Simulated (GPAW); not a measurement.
Records of electronic-structure calculations.

```
! title: Mo2N(OH)2 MXene monolayer: work function by functional and basis
! method: GPAW, PAW setups; slab in vacuum (and 2 further levels or steps)
! program: GPAW 26.7.0
! settings of one run: mode pw, cutoff 500 eV, PBE, k mesh (12, 12), fermi-dirac smearing, smearing width 0.05 eV, nbands 160, dipole on, probe 4.8 Å, vac 7 Å
! cost: 10 runs, 69 min in all on 1 thread of Intel Xeon Platinum 8259CL at 2.50GHz (Skylake/Cascade Lake), shared host (the runs of this entry)
! notes: This run has no spin polarisation, although Mo can carry a moment. The cell holds an odd number of electrons, so without spin polarisation it must come out metallic and without a moment, whatever its true state. The layer’s cell and atoms come from the relaxation; spin-orbit coupling and temperature are left out.
! work function, upper and lower face: 2.409 and 2.427 eV
! dipole along the normal: 7.7e-4 e Å
CELL_PARAMETERS angstrom
2.79301 0.00000 0.00000
-1.39650 2.41881 0.00000
0.00000 0.00000 21.75280
ATOMIC_POSITIONS crystal
H 0.33333 0.66667 0.32180
O 0.33333 0.66667 0.36687
Mo 0.66667 0.33333 0.43296
N 0.00000 0.00000 0.50000
Mo 0.33333 0.66667 0.56704
O 0.66667 0.33333 0.63313
H 0.66667 0.33333 0.67820
```

[Logs are printed without paths, hosts, clocks, repeated set-up lines and the standing remarks that a program may print on its own settings, such as how far it seeks lower states.]

[Hosts, paths, dates, database ids (printed as entryN), source tags and the programs' standing remarks are cut or masked in the printed files.]
